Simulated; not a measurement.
## From PBE to G0W0: CaI2 (2H monolayer)

Wanted: the fundamental gap of CaI2 (2H monolayer) with a many-body correction, and what it costs.

Main program and level: unnamed code; PBE, then G0W0 on it, plane waves, PAW.

**1. Starting point**

The cell holds 3 atoms: 1 Ca and 2 I. Cell: a = 4.078 Å, b = 4.078 Å, c = 35.200 Å, α = 90.0°, β = 90.0°, γ = 120.0°. Vacuum lies along c.

The start is a generated structure, not a measured one. Spin-orbit coupling is left out unless a step names it. The default PAW set here is soft_2. Its files were made with PBE. The Coulomb interaction is cut off across the vacuum.

**2. Relaxation**

Gaps follow bond lengths, so the structure is brought to rest first.

This step: DFT, PBE, plane waves, PAW.

The input, input.yaml:

```yaml
crystal:
  lattice:
    - [4.07751534, 0.0, 0.0]
    - [-2.03875767, 3.5312318688, 0.0]
    - [0.0, 0.0, 35.2]
  atoms:
    - { symbol: Ca, position: [0.3333333333, 0.6666666667, 0.5] }
    - { symbol: I, position: [0.6666666667, 0.3333333333, 0.5565510807] }
    - { symbol: I, position: [0.6666666667, 0.3333333333, 0.4434489193] }
  periodic: [true, true, false]
kpoints:
  mp_grid: { grid: [6, 6, 1] }
hamiltonian:
  xc: pbe
scf:
  occupations: { method: fermi_dirac, width: 0.02 }
relax:
  f_tol: 0.01
  max_steps: 100
  cell: {}
output:
  write_density: true
  write_potential: true
  elf: true
  volumetric_format: npy
```

Command:

```console
$ dft run input.yaml --threads 4 --pin off --max-ram 13824MiB --backend cpu --events-out ev --progress --plain --runs-dir out
```

Numbers of over 12 decimals in the logs are rounded to 6 here.

What it wrote:

```text
Engine: dft, aarch64-unknown-linux-gnu
Pseudopotentials: kind: paw
Pseudopotential: Ca, paw, valence charge 10, recommended cutoff 420 eV (normal), Ca.paw
Pseudopotential: I, paw, valence charge 17, recommended cutoff 420 eV (normal), I.paw
Functional definition: PBE
  parameter kappa = 0.804
  parameter beta = 0.066725
  exchange = pbe_x(kappa = kappa, mu = beta*pi^2/3)
  correlation = pbe_c(beta = beta)
Crystal: 3 atoms, lattice volume = 506.833 Å³
Basis set: ecut = 420 eV, 9885 PW (Γ), exchange–correlation on 60×60×480 points (8 copies of the dense FFT grid, shifted against one another)
Bands: 27, of which v1, the nominal top of the filled ones, is band 22 counted from 1 (21 counted from 0)
Symmetry: 12 space group operations
Space group: P-6m2 (ITA 187), of the structure as read, at distance tolerance 8.0e-5 Å
k-points: 7 of 36 (time reversal used)
Non-local potential: Ca, projectors of the file, l = 0: 3, l = 1: 2, l = 2: 2
Non-local potential: I, projectors of the file, l = 0: 2, l = 1: 2, l = 2: 2, l = 3: 2
PAW form: soft (Blöchl's): semilocal exchange-correlation on the pseudo side does not see the compensation charge
PAW one-centre angular grid: Ca, 110 points (default); XC on 64 Gauss nodes
PAW one-centre angular grid: I, 590 points (default); XC on 64 Gauss nodes
Initial density: superposition of atomic densities (neutral atoms: chi_scale 0, normalization atom), corrected by the library's trained network
Initial wavefunctions: pseudopotential atomic-orbital guess
Functional: x = pbe(κ = 0.804, μ = 0.219515), c = pbe(β = 0.066725)
SCF iter   1: F=—  HF=-16847.103537 eV  |F-HF|=—  |Δ(HF+E_count)|=         —  Δρ=7.74e-4  dr2=1.15e-2  ethr=1.77e-3  ⟨swp⟩=23.6  Hψ=1839  notcnv=0
preconditioner: auto → Resta (q_TF=auto, 1.815 Å⁻¹)  ε∞=1.6  [insulator: Δε(μ)=2.728 eV  Ē_g=8.768 eV  σ=0.020 eV  W_gap=1.00  n_scr=50 (ndim 8)  ℏωp=6.6 eV  f_vac=0.773  D(μ)=0.00/eV (n_scr^D=0)  ε∞_Penn≈1.6  vacuum switching on, ρ_ref=5.6e-3 e/Å³]
SCF iter   2: F=—  HF=-16847.103441 eV  |F-HF|=—  |Δ(HF+E_count)|=   9.66e-5  Δρ=4.12e-4  dr2=3.21e-3  ethr=2.62e-5  ⟨swp⟩=5.3  Hψ=545  notcnv=0  defer=8
SCF iter   3: F=—  HF=-16847.103150 eV  |F-HF|=—  |Δ(HF+E_count)|=   2.91e-4  Δρ=1.97e-4  dr2=2.50e-4  ethr=7.30e-6  ⟨swp⟩=3.7  Hψ=364  notcnv=0  defer=7
SCF iter   4: F=—  HF=-16847.104030 eV  |F-HF|=—  |Δ(HF+E_count)|=   8.80e-4  Δρ=3.41e-5  dr2=8.80e-6  ethr=5.68e-7  ⟨swp⟩=3.4  Hψ=342  notcnv=0  defer=7
SCF iter   5: F=—  HF=-16847.104088 eV  |F-HF|=—  |Δ(HF+E_count)|=   5.80e-5  Δρ=8.21e-6  dr2=3.48e-7  ethr=2.00e-8  ⟨swp⟩=3.6  Hψ=411  notcnv=0  defer=7
SCF iter   6: F=-16847.104089 eV  HF=-16847.104089 eV  |F-HF|=1.65e-7  |Δ(HF+E_count)|=   9.20e-7  Δρ=2.17e-6  dr2=2.96e-8  ethr=2.27e-10  ⟨swp⟩=13.9  Hψ=1540  notcnv=0
SCF 1 converged in 6 iterations: F = -16847.104089 eV  dr2 = 2.96e-8
  greatest PAW one-centre occupation: 0.999 electrons in one spin orbital (limit 2), on the I atom at site 2 (counted from 0), in its partial waves of l = 2
relax step   1: F+E_penalty+E_count = -16847.10408934 eV  Δ(F+E_penalty+E_count) = +0.000e0 eV  max|allowed force component| = 1.642e-1 eV/Å  Δτ_max = 0.0000 Å  P = +3.260 N/m  Ω = 506.833 Å³  fix = [c, alpha, beta]  reactions: c +0.000 N/m  (6 SCF iters, dr2 threshold 1.00e-7 eV, accepted)
[...]
relax step   2: F+E_penalty+E_count = -16847.24681024 eV  Δ(F+E_penalty+E_count) = -1.427e-1 eV  max|allowed force component| = 1.061e-1 eV/Å  Δτ_max = 0.0285 Å  P = +1.482 N/m  Ω = 543.501 Å³  energy of the carried Pulay correction = -6.435e-4 eV  fix = [c, alpha, beta]  reactions: c +0.000 N/m  (6 SCF iters, dr2 threshold 3.00e-7 eV, accepted)
[...]
relax step   3: F+E_penalty+E_count = -16847.29225614 eV  Δ(F+E_penalty+E_count) = -4.545e-2 eV  max|allowed force component| = 5.507e-2 eV/Å  Δτ_max = 0.0022 Å  P = +0.218 N/m  Ω = 574.996 Å³  energy of the carried Pulay correction = -1.161e-3 eV  fix = [c, alpha, beta]  reactions: c +0.000 N/m  (6 SCF iters, dr2 threshold 3.00e-7 eV, accepted)
[...]
relax step   4: F+E_penalty+E_count = -16847.29198757 eV  Δ(F+E_penalty+E_count) = +2.686e-4 eV  max|allowed force component| = 1.162e-1 eV/Å  Δτ_max = 0.0438 Å  P = +0.018 N/m  Ω = 587.158 Å³  energy of the carried Pulay correction = -1.354e-3 eV  fix = [c, alpha, beta]  (5 SCF iters, dr2 threshold 1.90e-7 eV, rejected (line search))
[...]
relax step   5: F+E_penalty+E_count = -16847.29467804 eV  Δ(F+E_penalty+E_count) = -2.422e-3 eV  max|allowed force component| = 5.787e-3 eV/Å  Δτ_max = 0.0150 Å  P = +0.086 N/m  Ω = 580.961 Å³  energy of the carried Pulay correction = -1.256e-3 eV  fix = [c, alpha, beta]  reactions: c +0.000 N/m  (9 SCF iters, accepted)
[...]
relax step   6: F+E_penalty+E_count = -16847.29488658 eV  Δ(F+E_penalty+E_count) = -2.085e-4 eV  max|allowed force component| = 8.155e-4 eV/Å  Δτ_max = 0.0038 Å  P = +0.003 N/m  Ω = 583.990 Å³  energy of the carried Pulay correction = -1.304e-3 eV  fix = [c, alpha, beta]  reactions: c +0.000 N/m  (6 SCF iters, dr2 threshold 9.39e-9 eV, accepted)
[...]
relax step   7: F+E_penalty+E_count = -16847.29617647 eV  Δ(F+E_penalty+E_count) = -1.290e-3 eV  max|allowed force component| = 8.232e-4 eV/Å  Δτ_max = 0.0000 Å  P = +0.014 N/m  Ω = 583.990 Å³  fix = [c, alpha, beta]  reactions: c +0.000 N/m  stress off target by 1.36e-2 N/m on what of the cell is left free  SCF on the basis re-selected at this cell (its energy is not comparable with the rows above)  (9 SCF iters)
basis re-selected at this cell: Δ(F+E_penalty+E_count) = -1.290e-3 eV, ΔP = +0.011 N/m vs the last step (what re-selecting the basis moved, of the pressure what is left beyond the Pulay correction that the steps carried, after the strain that the cell walked since its last selection, with what the two solves' SCF thresholds leave and, on support functions, any second-order correction that the steps lacked; it is no m [...]
SCF converged after 9 iterations
Free energy (F): -16847.296176 eV
Harris-Foulkes:  -16847.296176 eV  (|F-HF|=3.64e-11)
Internal energy: -16847.296176 eV  (E = F + TS)
E sigma→0 (E₀):  -16847.296176 eV
Fermi energy:    -5.070662 eV
--- Per-component energies (eV) ---
  E_band       = -1420.772558
  E_kinetic    = 654.503204
  E_local      = -76173.341516  (includes V_loc(G=0)·N_el)
  E_nonlocal   = -117.445530
  E_hartree    = 37771.447307
  E_xc         = -393.244110
  E_vxc        = -428.158353  (∫ρ·V_xc dr)
  E_paw        = -10491.716494  (= ΣΔE_a)
  E_vpaw       = -899.224887  (= ΣTr[D̂ρ^β])
  E_aug_tail   = -0.000028  (compensation charges beyond the density's cutoff)
  E_ewald      = 31902.500991
  E_smearing   = -0.000000  (= −TS)
  E_closure    = 0.000000  (closes the sum)
  Σ components = -16847.296176   (vs F -16847.296176, Δ=0.00e0)
--- Forces (eV/Å), atoms counted from 1 ---
  atom   1  Ca    -0.00000000     0.00000000    -0.00000000
  atom   2  I     -0.00000000     0.00000000     0.00082320
  atom   3  I     -0.00000000     0.00000000    -0.00082320
  max |Σ_I F_I| component: 3.35e-17 eV/Å
--- 2D stress c σ (N/m, compression-positive) ---
        0.013573      -0.000000       0.000000
       -0.000000       0.013573       0.000000
        0.000000       0.000000       0.000000
  P = ½ c Tr σ = 0.0136 N/m
--- Band table (eV; the first three rows and the last of 7) ---
  k-point 0: bands = [... 18 lower, -7.0346, -7.0346, -6.7263, -6.7263, -2.5416, -2.3895, -1.8879, -1.8879, ... 1 higher]
  k-point 1: bands = [... 18 lower, -7.2755, -7.0988, -7.0003, -6.8871, -2.7342, -1.8292, -1.8019, -1.7869, ... 1 higher]
  k-point 2: bands = [... 18 lower, -8.0931, -7.2248, -7.1686, -6.9364, -3.2417, -1.6086, -1.4748, -1.4704, ... 1 higher]
  k-point 6: bands = [... 18 lower, -8.2565, -8.2111, -7.9125, -6.8817, -2.7821, -1.7814, -1.1579, -1.0192, ... 1 higher]
--- Relaxed structure (6 steps of the walk, 5 accepted, 1 SCFs on fresh bases) ---
  F+E_penalty+E_count = -16847.29617647 eV   max|allowed force component| = 8.232e-4 eV/Å   (the final SCF, on the basis selected at the relaxed cell)
  cell:  # Å, volume = 583.9898 Å³
    - [4.376894, 0, 0.0]
    - [-2.188447, 3.790501, 0.0]
    - [0.0, 0.0, 35.2]
  atoms:
    - { symbol: Ca, position: [0.333333, 0.666667, 0.5] }
    - { symbol: I, position: [0.666667, 0.333333, 0.555272] }
    - { symbol: I, position: [0.666667, 0.333333, 0.444728] }
```

It took 17 s on 4 threads of Arm Neoverse V1, shared host; peak memory 0.83 GiB; 63 s of CPU time.

The steps of the relaxation:

```
step  energy less that of the first step (eV)  largest force component (eV/Å)  volume (Å³)
   1                                   0.0000                          0.1642       506.83
   2                                  -0.1427                          0.1061       543.50
   3                                  -0.1882                          0.0551       575.00
   4                                  -0.1879                          0.1162       587.16
   5                                  -0.1906                          0.0058       580.96
   6                                  -0.1908                          0.0008       583.99
  7*                                  -0.1921                          0.0008       583.99
```

Relaxation steps marked * repeat the geometry before them on a plane-wave basis chosen anew for their cell, so energy and pressure can jump there. Relaxation step 4 was tried and not accepted.

The run keeps the 12 symmetry operations that it works with, so distortions that break them were not tested.

```
cell as run  before  after  change
      a (Å)   4.078  4.377  +7.3 %
      b (Å)   4.078  4.377  +7.3 %
```

The atoms that moved most (Å, along periodic axes as changes of fractional coordinates times the final cell, across vacuum about the mean position):

```
atom     dx     dy      dz  length
  I3  0.000  0.000   0.045   0.045
  I2  0.000  0.000  -0.045   0.045
```

Final coordinates:

```xyz
3
Lattice="4.3769 0.0000 0.0000 -2.1884 3.7905 0.0000 0.0000 0.0000 35.2000" Properties=species:S:1:pos:R:3
Ca    0.0000    2.5270   17.6000
I     2.1884    1.2635   19.5456
I     2.1884    1.2635   15.6544
```

**3. Bands along the symmetry lines**

The cheap functional maps the bands first; the places of the edges decide which points the dearer methods must see.

The cell differs from the one that the last finished run ended in (c 35.200 → 31.000 Å).

The input, input.yaml:

```yaml
crystal:
  lattice:
    - [4.3768936051, 0.0, 0.0]
    - [-2.1884468026, 3.7905010517, 0.0]
    - [0.0, 0.0, 31.0]
  atoms:
    - { symbol: Ca, position: [0.3333333333, 0.6666666667, 0.5] }
    - { symbol: I, position: [0.6666666667, 0.3333333333, 0.5627600542] }
    - { symbol: I, position: [0.6666666667, 0.3333333333, 0.4372399458] }
  periodic: [true, true, false]
kpoints:
  mp_grid: { grid: [6, 6, 1] }
  band_path:
    path:
      - [0, 0, 0]
      - [0.5, 0, 0]
      - [0.3333333333333, 0.3333333333333, 0]
      - [0, 0, 0]
    npoints: 10
hamiltonian:
  xc: pbe
scf:
  occupations: { method: fermi_dirac, width: 0.02 }
  n_extra_bands: 5
output:
  eigenvalues: true
  forces: true
  stress: true
  write_density: true
  write_potential: true
  elf: true
  volumetric_format: npy
```

What it wrote:

```text
[...]
Crystal: 3 atoms, lattice volume = 514.309 Å³
Basis set: ecut = 420 eV, 10129 PW (Γ), exchange–correlation on 60×60×432 points (8 copies of the dense FFT grid, shifted against one another)
Bands: 27, of which v1, the nominal top of the filled ones, is band 22 counted from 1 (21 counted from 0)
Symmetry: 12 space group operations
[...]
k-points: 7 of 36 (time reversal used)
[...]
SCF iter   1: F=—  HF=-16847.295615 eV  |F-HF|=—  |Δ(HF+E_count)|=         —  Δρ=7.72e-4  dr2=1.18e-2  ethr=1.77e-3  ⟨swp⟩=21.6  Hψ=1840  notcnv=0
[...]
SCF iter   6: F=-16847.296175 eV  HF=-16847.296175 eV  |F-HF|=1.93e-7  |Δ(HF+E_count)|=   2.07e-7  Δρ=1.97e-6  dr2=2.40e-8  ethr=2.27e-10  ⟨swp⟩=22.6  Hψ=1776  notcnv=0
SCF 1 converged in 6 iterations: F = -16847.296175 eV  dr2 = 2.40e-8
[...]
NSCF: frozen V_eff on 31 k-points
WARN: The output density's exchange-correlation potential varies sharply where the density is thin. Do not read a vacuum level from v_tot or v_xc, or from such a field of the output density. On a cell that repeats whose density bears no net charge and no dipole along the vacuum's axis use v_es (v_loc + v_h of the components); under efield.dipole_correction with no amplitude use v_es + v_field, which holds any externa [...]
SCF converged after 6 iterations
Free energy (F): -16847.296175 eV
[...]
Internal energy: -16847.296175 eV  (E = F + TS)
E sigma→0 (E₀):  -16847.296175 eV
Fermi energy:    -5.070825 eV
[...]
--- Forces (eV/Å), atoms counted from 1 ---
  atom   1  Ca     0.00000000    -0.00000000     0.00000000
  atom   2  I     -0.00000000    -0.00000000     0.00079713
  atom   3  I     -0.00000000    -0.00000000    -0.00079713
  max |Σ_I F_I| component: 2.20e-17 eV/Å
--- 2D stress c σ (N/m, compression-positive) ---
        0.013478      -0.000000       0.000000
       -0.000000       0.013478       0.000000
        0.000000       0.000000       0.000000
  P = ½ c Tr σ = 0.0135 N/m
--- Band table (eV; the first three rows and the last of 7) ---
  k-point 0: bands = [... 18 lower, -7.0348, -7.0348, -6.7265, -6.7265, -2.5417, -2.3897, -1.8881, -1.8881, ... 1 higher]
  k-point 1: bands = [... 18 lower, -7.2757, -7.0991, -7.0005, -6.8873, -2.7344, -1.8294, -1.8021, -1.7871, ... 1 higher]
  k-point 2: bands = [... 18 lower, -8.0934, -7.2250, -7.1689, -6.9366, -3.2418, -1.6088, -1.4750, -1.4705, ... 1 higher]
  k-point 6: bands = [... 18 lower, -8.2567, -8.2113, -7.9127, -6.8819, -2.7822, -1.7816, -1.1581, -1.0194, ... 1 higher]
```

It took 8.1 s on 4 threads; peak memory 0.8 GiB; 30 s of CPU time.

This step gave:

| Quantity | Value |
| --- | --- |
| filled bands | 22 |
| gap | 3.319 eV |
| valence top at | Γ |
| conduction bottom at | M |
| least direct gap | 3.488 eV |
| cell height | 31 Å |
| thickness between outer atoms | 3.891 Å |
| ionisation potential (top face) | 6.727 eV |
| electron affinity (top face) | 3.407 eV |

The gap is indirect, with the least direct gap 0.17 eV higher.

Electronic bands along the path, in eV, zero at the top of the highest nominally filled band:

```
  point  band 19  band 20  band 21  band 22  band 23  band 24  band 25  band 26
      Γ    -0.31    -0.31     0.00     0.00     4.18     4.34     4.84     4.84
halfway    -0.98    -0.44    -0.31    -0.25     3.71     5.00     5.07     5.08
      M    -1.59    -0.57    -0.56    -0.17     3.32     5.27     5.50     5.55
halfway    -1.56    -0.99    -0.85    -0.16     3.62     5.27     5.55     5.61
      K    -1.53    -1.48    -1.19    -0.16     3.94     4.94     5.57     5.71
halfway    -1.10    -0.62    -0.51    -0.21     3.72     4.92     5.11     5.32
      Γ    -0.31    -0.31     0.00     0.00     4.18     4.34     4.84     4.84
```

ELF in the ca plane at fractional y = 0.333, with atoms of I within 0.2 Å of it. It is the smooth field of the valence electrons, not physical close to the nuclei.

Values, 7 rows by 16 columns, each cell a mean:
```
0.00 0.00 0.00 0.00 0.07 0.46 0.73 0.71 0.52 0.25 0.73 0.71 0.64 0.18 0.01 0.00
0.00 0.00 0.00 0.01 0.14 0.65 0.63 0.40 0.57 0.36 0.53 0.46 0.76 0.32 0.03 0.00
0.00 0.00 0.00 0.01 0.16 0.67 0.58 0.34 0.56 0.36 0.46 0.41 0.76 0.34 0.03 0.00
0.00 0.00 0.00 0.00 0.10 0.55 0.72 0.62 0.57 0.31 0.68 0.65 0.71 0.24 0.02 0.00
0.00 0.00 0.00 0.00 0.02 0.22 0.55 0.65 0.28 0.10 0.59 0.62 0.37 0.06 0.00 0.00
0.00 0.00 0.00 0.00 0.00 0.01 0.06 0.12 0.05 0.05 0.10 0.10 0.03 0.00 0.00 0.00
0.00 0.00 0.00 0.00 0.01 0.10 0.34 0.46 0.15 0.05 0.39 0.42 0.19 0.02 0.00 0.00
```
Columns run along c (16.0 Å, from fractional 0.21 to 0.73 of the cell), rows up along a (4.4 Å). Atoms in or near the plane, at fractional coordinates: I at (0.56, 0.67), I at (0.44, 0.67).

Electrostatic potential energy in the ca plane at fractional y = 0.333, with atoms of I within 0.2 Å of it. With pseudopotentials it is smooth inside the atoms' cores, unlike the true potential.

Ten even steps from '0' (-23 eV) to '9' (0 eV), each cell a mean:
```
99999999999999999865567888887655789999999999
99999999999999998510015888874000279999999999
99999999999999997115502788850264048999999999
99999999999999996049931689840698128999999999
99999999999999997138811789850597038999999999
99999999999999998301104788861010068999999999
99999999999999999742247888886323589999999999
99999999999999999987788877788777899999999999
99999999999999999999988766778899999999999999
99999999999999999999988766678999999999999999
99999999999999999999988766678899999999999999
99999999999999999998888777788888999999999999
```
Columns run along c (16.0 Å, from fractional 0.21 to 0.73 of the cell; values clipped at the 3rd and 97th percentile), rows up along a (4.4 Å). Atoms in or near the plane, at fractional coordinates: I at (0.56, 0.67), I at (0.44, 0.67).

(Part 1 of 2 ends here.)

[Paths, hosts, dates, memory and timing lines, banners, echoed tables and standing remarks are left out of the program output.]

[Logs are printed without paths, hosts, clocks, repeated set-up lines and the standing remarks that a program may print on its own settings, such as how far it seeks lower states.]

[Runs of the session that timed out or met a known fault of the program may be left out.]

[Cells called generated may have been cut or substituted from an entry of the Crystallography Open Database or the Materials Project.]

[Hosts, paths, dates, database ids (printed as entryN), source tags and the programs' standing remarks are cut or masked in the printed files.]
